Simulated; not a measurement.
# SnO2 monolayer (1T): phonon inputs changed, part 2 of 2

Wanted: the effect of changed and faulty phonon settings on SnO2 monolayer (1T).

DFT LDA, scalar-relativistic, plane waves, PAW.

So far, highest frequency on the path or at a solved wavevector (cm⁻¹): step 3 (phonons on a q mesh) 600.

### Step 4. Test: finite displacements in the unit cell alone

The change under test: finite displacements in the unit cell alone. Against the base run the input also has no typed dielectric and Born tensors and a cap on SCF iterations.

Contents of input.yaml:

```yaml
crystal:
  lattice:
    - [3.1705319259, 0.0, 0.0]
    - [-1.585265963, 2.7457611913, 0.0]
    - [0.0, 0.0, 28.308]
  atoms:
    - { symbol: Sn, position: [0.0, 0.0, 0.3532570298] }
    - { symbol: O, position: [0.3333333333, 0.6666666667, 0.3882431038] }
    - { symbol: O, position: [0.6666666667, 0.3333333333, 0.3182709558] }
  periodic: [true, true, false]
kpoints:
  mp_grid: { grid: [12, 12, 1] }
hamiltonian:
  xc: lda
scf:
  occupations: { method: fixed }
  max_iter: 100
output:
  eigenvalues: true
phonons:
  method: fd
```

On the command line:

```bash
> dft run input.yaml --threads 8 --pin off --max-ram 14336MiB --backend cpu --events-out ev --progress --plain --runs-dir out
```

Numbers of over 12 decimals in the logs are rounded to 6 here.

The program printed:

```text
Error: invalid value for `phonons.supercell`: required by the finite-displacement method on a deck with neither qmesh nor qpoints — the diagonal repeat sets the real-space truncation of the force constants; set supercell: [n1, n2, n3], or qmesh: [n1, n2, n3] to solve the wavevectors of that mesh each in its own smallest supercell, or method: dfpt for the supercell-free response
```

It took 0.02 s on 8 threads of Arm Neoverse V2, shared host; peak memory 0.032 GiB.

The input was rejected at the start.

The program's message: “Error: invalid value for `phonons.supercell`: required by the finite-displacement method on a deck with neither qmesh nor qpoints — the diagonal repeat sets the real-space truncation of the force cons …”

The fault put into the input: finite displacements without a supercell.

### Step 5. Test: a typed displacement of 0.002 Å

The change under test: a typed displacement of 0.002 Å. A short step drowns in force noise and a long one picks up anharmonic terms. Against the base run the input also has finite displacements, to which this key belongs, in place of linear response, in a 2×2×1 supercell and no typed dielectric and Born tensors.

Changes to input.yaml since step 4:

```diff
@@ -16,3 +16,2 @@
   occupations: { method: fixed }
-  max_iter: 100
 output:
@@ -21 +20,11 @@
   method: fd
+  supercell: [2, 2, 1]
+  temperatures: { t_max: 1000, t_step: 50 }
+  qpath:
+    path:
+      - [0.0, 0.0, 0.0]
+      - [0.5, 0.0, 0.0]
+      - [0.33333333, 0.33333333, 0.0]
+      - [0.0, 0.0, 0.0]
+    npoints: 10
+  amplitude: 0.002
```

The program printed:

```text
[...]
Crystal: 12 atoms, lattice volume = 985.744 Å³
Basis set: ecut = 420 eV, 19295 PW (Γ)
Bands: 64, of which v1, the nominal top of the filled ones, is band 52 counted from 1 (51 counted from 0)
Symmetry: 48 space group operations
k-points: 7 of 36
[...]
SCF iter   1: F=—  HF=-27957.830117 eV  |F-HF|=—  |Δ(HF+E_count)|=         —  Δρ=6.34e-8  dr2=3.92e-11  ethr=1.00e-12  ⟨swp⟩=5.3  Hψ=1314  notcnv=0
[...]
SCF iter   2: F=-27957.830117 eV  HF=-27957.830117 eV  |F-HF|=1.06e-10  |Δ(HF+E_count)|=  8.00e-11  Δρ=1.60e-8  dr2=2.31e-12  ethr=1.00e-12  ⟨swp⟩=11.7  Hψ=2666  notcnv=0
SCF 1 converged in 2 iterations: F = -27957.830117 eV  dr2 = 2.31e-12
[...]
Symmetry: 2 space group operations
k-points: 13 of 36 (time reversal used)
iter 1 solved again at ethr=2.38e-8 eV; its pass at ethr=3.10e-3 eV (dr2=2.48e-5 eV) is discarded
[...]
SCF iter  13: F=-27957.830092 eV  HF=-27957.830092 eV  |F-HF|=6.55e-11  |Δ(HF+E_count)|=  1.38e-10  Δρ=8.80e-9  dr2=7.71e-13  ethr=1.00e-12  ⟨swp⟩=7.3  Hψ=4567  notcnv=0
SCF 2 converged in 13 iterations: F = -27957.830092 eV  dr2 = 7.71e-13
[...]
SCF iter   5: F=-27957.830091 eV  HF=-27957.830091 eV  |F-HF|=8.37e-11  |Δ(HF+E_count)|=    0.00e0  Δρ=2.30e-8  dr2=1.91e-12  ethr=1.00e-12  ⟨swp⟩=10.2  Hψ=6026  notcnv=0
SCF 3 converged in 5 iterations: F = -27957.830091 eV  dr2 = 1.91e-12
[...]
SCF iter  13: F=-27957.830068 eV  HF=-27957.830068 eV  |F-HF|=1.09e-10  |Δ(HF+E_count)|=  1.31e-10  Δρ=6.63e-9  dr2=8.75e-13  ethr=1.00e-12  ⟨swp⟩=8.0  Hψ=4277  notcnv=0
SCF 4 converged in 13 iterations: F = -27957.830068 eV  dr2 = 8.75e-13
[...]
SCF iter   7: F=-27957.830068 eV  HF=-27957.830068 eV  |F-HF|=8.00e-11  |Δ(HF+E_count)|=  4.00e-11  Δρ=4.53e-9  dr2=1.82e-13  ethr=1.00e-12  ⟨swp⟩=8.0  Hψ=4063  notcnv=0
SCF 5 converged in 7 iterations: F = -27957.830068 eV  dr2 = 1.82e-13
SCF converged after 2 iterations
Free energy (F): -27957.830117 eV
[...]
Internal energy: -27957.830117 eV  (E = F + TS)
E sigma→0 (E₀):  -27957.830117 eV
Fermi energy:    -8.659796 eV
[...]
--- Forces (eV/Å), atoms counted from 1 ---
  atom   1  Sn     0.00000000     0.00000000    -0.00000000
  atom   2  O     -0.00000000     0.00000000    -0.00030657
  atom   3  O      0.00000000    -0.00000000     0.00030657
  atom   4  Sn     0.00000000    -0.00000000    -0.00000000
  atom   5  O     -0.00000000     0.00000000    -0.00030657
  atom   6  O      0.00000000    -0.00000000     0.00030657
  atom   7  Sn     0.00000000    -0.00000000     0.00000000
  atom   8  O     -0.00000000     0.00000000    -0.00030657
  atom   9  O      0.00000000    -0.00000000     0.00030657
  atom  10  Sn     0.00000000     0.00000000     0.00000000
  atom  11  O     -0.00000000     0.00000000    -0.00030657
  atom  12  O      0.00000000    -0.00000000     0.00030657
  max |Σ_I F_I| component: 4.34e-19 eV/Å
--- Band table (eV; the first three rows and the last of 7) ---
  k-point 0: bands = [... 48 lower, -9.0160, -8.7911, -8.7911, -8.7911, -5.7908, -2.9348, -2.9348, -2.9348, ... 8 higher]
  k-point 1: bands = [... 48 lower, -9.0234, -8.7923, -8.7527, -8.7527, -5.4235, -2.9547, -2.7917, -2.7917, ... 8 higher]
  k-point 2: bands = [... 48 lower, -8.9442, -8.8091, -8.6868, -8.6868, -4.5938, -3.1435, -2.4975, -2.4975, ... 8 higher]
  k-point 6: bands = [... 48 lower, -8.8103, -8.7791, -8.7791, -8.7791, -3.2942, -3.2942, -3.2942, -1.9962, ... 8 higher]
  ° read free of the cell's end (the report's vacuum.weakly_bound_levels)
--- Phonons: 4 displaced members + reference (amplitude 0.002 Å, Σ member SCF iterations 38) ---
  symmetry images taken by strict's conditions (phonons.symmetry_images: auto; settled by no image being taken that strict refuses); asymmetry of the core-correction force 3.6e-5 eV/Å at the most on a site, 1.2e-4 eV/Å summed over every site of the supercell
  ASR residual: 4.018e-2 → 0.000e0 eV/Å²; symmetrization residual: 8.212e-5 eV/Å²
  largest component of a force at the reference: 3.1e-4 eV/Å
  ASR residual per site (eV/Å²): 8.87e-4 4.02e-2 4.02e-2
  Γ frequencies (cm⁻¹): 0.00 0.00 0.00 414.06 414.06 460.13 460.13 498.06 548.71
[...]
```

The job ended after 44 s (8 threads; peak memory 2.6 GiB).

Numbers from this step:

```yaml
atoms_in_the_supercell: 12
sum_rule_residual_before_enforcement: 0.04018 eV/Å²
highest_frequency_on_the_path_or_at_a_solved_wavevector: 586.2 cm⁻¹
mean_frequency: 368.9 cm⁻¹
```

Without the LO-TO term. Patterns of degenerate modes are one choice out of their space. The modes at Γ (shares of kinetic energy by element, %):

| mode | frequency (cm⁻¹) | symmetry | Sn % | O % |
| --- | --- | --- | --- | --- |
| 1 | 0.0 | acoustic | 79 | 21 |
| 2 | 0.0 | acoustic | 79 | 21 |
| 3 | 0.0 | acoustic | 79 | 21 |
| 4 | 414.1 | Eu | 21 | 79 |
| 5 | 414.1 | Eu | 21 | 79 |
| 6 | 460.1 | Eg | 0 | 100 |
| 7 | 460.1 | Eg | 0 | 100 |
| 8 | 498.1 | A1g | 0 | 100 |
| 9 | 548.7 | A2u | 21 | 79 |

With finite displacements and a typed displacement of 0.002 Å in place of linear response, the modes at Γ move by less than 0.1 cm⁻¹.

### Step 6. Test: spin polarisation on

The change under test: spin polarisation on. A non-magnetic cell should fall back to the same result. Against the base run the input also has no typed dielectric and Born tensors, no q mesh and Gaussian smearing of 0.05 eV.

Contents of input.yaml:

```yaml
crystal:
  lattice:
    - [3.1705319259, 0.0, 0.0]
    - [-1.585265963, 2.7457611913, 0.0]
    - [0.0, 0.0, 28.308]
  atoms:
    - { symbol: Sn, position: [0.0, 0.0, 0.3532570298], spin: 1.0 }
    - { symbol: O, position: [0.3333333333, 0.6666666667, 0.3882431038] }
    - { symbol: O, position: [0.6666666667, 0.3333333333, 0.3182709558] }
  periodic: [true, true, false]
kpoints:
  mp_grid: { grid: [12, 12, 1] }
hamiltonian:
  xc: lda
scf:
  occupations: { method: gaussian, width: 0.05 }
output:
  eigenvalues: true
  populations: true
magnetization:
  spin_polarized: true
phonons:
  method: dfpt
```

The program printed:

```text
[...]
Crystal: 3 atoms, lattice volume = 246.436 Å³
Basis set: ecut = 420 eV, 4811 PW (Γ), exchange–correlation on 48×48×384 points (8 copies of the dense FFT grid, shifted against one another)
Bands: 18, of which v1, the nominal top of the filled ones, is band 13 counted from 1 (12 counted from 0)
Symmetry: 12 space group operations
[...]
k-points: 19 of 144
[...]
Starting moments: Σ|m| = 1 μB on 1 of 3 sites
[...]
SCF 1 converged in 13 iterations: F = -6989.457447 eV  dr2 = 2.77e-11
[...]
Bands: 17, of which v1, the nominal top of the filled ones, is band 13 counted from 1 (12 counted from 0)
k-points: 43 of 144 (irreducible under 2 space group operations, time reversal used)
[...]
Stability of the state it starts from, as read at its close in the collinear treatment: not read negative (Ritz values of 1 − χ₀K, real part plus size of imaginary part, from 0.73 to 0.81, by its mixing steps under the symmetry group of the SCF that read it); its run was given moments
[...]
SCF iter   1: F=—  HF=-6989.457445 eV  |F-HF|=—  |Δ(HF+E_count)|=         —  Δρ=3.88e-7 (↑3.88e-7 ↓3.88e-7)  dr2=1.11e-9  dr2_m=0.00e0  M=0.000 μB ∫|m|=0.000 μB  β_m=0.30  ethr=1.28e-7  ⟨swp⟩=7.0  Hψ=11088  notcnv=0
eigensolver tolerance schedule: the retry pair's looser diagonalisation over-reported the residual by 30078.05 of it (diagonalisation noise at an unbounded share of the residual, at the tolerance the schedule requests for it); recorded, not acted on — ethr = c·dr2/N_el stays at c = 1.0e-1
[...]
SCF iter   2: F=—  HF=-6989.457447 eV  |F-HF|=—  |Δ(HF+E_count)|=   1.91e-6  Δρ=2.68e-7 (↑2.68e-7 ↓2.68e-7)  dr2=5.47e-10  dr2_m=0.00e0  M=0.000 μB ∫|m|=0.000 μB  β_m=0.24  ethr=4.26e-12  ⟨swp⟩=7.3  Hψ=3331  notcnv=0
[...]
SCF iter   5: F=-6989.457447 eV  HF=-6989.457447 eV  |F-HF|=1.00e-11  |Δ(HF+E_count)|=  3.09e-11  Δρ=1.91e-8 (↑1.91e-8 ↓1.91e-8)  dr2=2.88e-12  dr2_m=0.00e0  M=0.000 μB ∫|m|=0.000 μB  ethr=1.00e-12  ⟨swp⟩=15.4  Hψ=5646  notcnv=0
SCF 2 converged in 5 iterations: F = -6989.457447 eV  dr2 = 2.88e-12
[...]
SCF converged after 5 iterations
Magnetization: 0.0000 μB (13.0000 up, 13.0000 down)
Absolute magnetization: 0.0000 μB (∫|ρ↑−ρ↓|)
[...]
Per-site moments (μB) at R_I (Å): [(0.0, 0.858518), (0.0, 0.858518), (0.0, 0.858518)]
Free energy (F): -6989.457447 eV
[...]
Internal energy: -6989.457447 eV  (E = F + TS)
E sigma→0 (E₀):  -6989.457447 eV
Fermi energy:    -7.224578 eV
[...]
--- Band table (eV; the first three rows and the last of 86) ---
  k-point 0 ↑: bands = [... 9 lower, -9.9156, -9.3724, -9.3724, -9.3537, -5.7909, -2.7746, -0.2214, -0.2018]
  k-point 1 ↑: bands = [... 9 lower, -10.1097, -9.6784, -9.2873, -9.0795, -5.4236, -2.5202, -0.0988, -0.0791]
  k-point 2 ↑: bands = [... 9 lower, -10.5136, -9.8980, -9.1719, -8.9442, -4.5939, -1.9345, 0.1520, 0.3506]
  k-point 42 ↓: bands = [... 9 lower, -11.9036, -10.6809, -9.1274, -8.6599, -2.3468, 0.5017, 0.8770, 3.0078]
[...]
ASR residual: 8.573e-5 → 0.000e0 eV/Å²; symmetrization residual: 1.336e-5 eV/Å²
[...]
ASR residual per site (eV/Å²): 4.74e-5 7.82e-5 8.57e-5
  Γ frequencies (cm⁻¹): 0.00 0.00 0.00 414.05 414.05 460.13 460.13 498.05 548.71
  non-analytic LO–TO correction: not included (Born effective charges unavailable; polar crystals: no LO–TO splitting at Γ)
--- Löwdin populations: 3 sites ---
  site symbol       q [e]    m [muB]
     0     Sn     12.3271     0.0000
     1      O      6.7586     0.0000
     2      O      6.7586     0.0000
  spilling = 0.005984 (of n_electrons = 26.000000)
```

Wall time 30 s (8 threads); peak memory 1.4 GiB.

This step gave:

```
gap by spin                          : 2.869, 2.869 eV
sum-rule residual before enforcement : 8.57e-5 eV/Å²
```

Without the LO-TO term. Patterns of degenerate modes are one choice out of their space. Modes at Γ, with each element's share of the kinetic energy:

| mode | frequency (cm⁻¹) | symmetry | Sn % | O % |
| --- | --- | --- | --- | --- |
| 1 | 0.0 | acoustic | 79 | 21 |
| 2 | 0.0 | acoustic | 79 | 21 |
| 3 | 0.0 | acoustic | 79 | 21 |
| 4 | 414.1 | Eu | 21 | 79 |
| 5 | 414.1 | Eu | 21 | 79 |
| 6 | 460.1 | Eg | 0 | 100 |
| 7 | 460.1 | Eg | 0 | 100 |
| 8 | 498.1 | A1g | 0 | 100 |
| 9 | 548.7 | A2u | 21 | 79 |

With spin polarisation on the modes at Γ move by less than 0.1 cm⁻¹.

### Step 7. What came out

```yaml
highest_optical_mode_at_the_zone_centre_no_lo_to_term_base: 549 cm⁻¹
lowest_optical_zone_centre_mode_base: 414 cm⁻¹
highest_optical_mode_at_the_zone_centre_no_lo_to_term_a_typed_displacement_of_0p002_a: 549 cm⁻¹
lowest_optical_zone_centre_mode_a_typed_displacement_of_0p002_a: 414 cm⁻¹
highest_optical_mode_at_the_zone_centre_no_lo_to_term_spin_polarisation_on: 549 cm⁻¹
lowest_optical_zone_centre_mode_spin_polarisation_on: 414 cm⁻¹
```

**Reading.** With finite displacements in the unit cell alone the run was refused at the start: finite displacements without a supercell. With finite displacements and a typed displacement of 0.002 Å in place of linear response, the modes at Γ move by less than 0.1 cm⁻¹. With spin polarisation on the modes at Γ move by less than 0.1 cm⁻¹. In a sheet or slab the interpolated bending branch near Γ is rough, since the rotational sum rule isn't imposed. Dielectric tensors refer to the cell with its vacuum. Spin-orbit coupling is left out, which can matter for the heavy elements here. The starting cell was built on a prototype and not taken from a measurement. These are harmonic frequencies at zero temperature: anharmonic shifts, linewidths and thermal expansion are left out.

[Logs are printed without paths, hosts, clocks, repeated set-up lines and the standing remarks that a program may print on its own settings, such as how far it seeks lower states.]

[Hosts, paths, dates, database ids (printed as entryN), source tags and the programs' standing remarks are cut or masked in the printed files.]
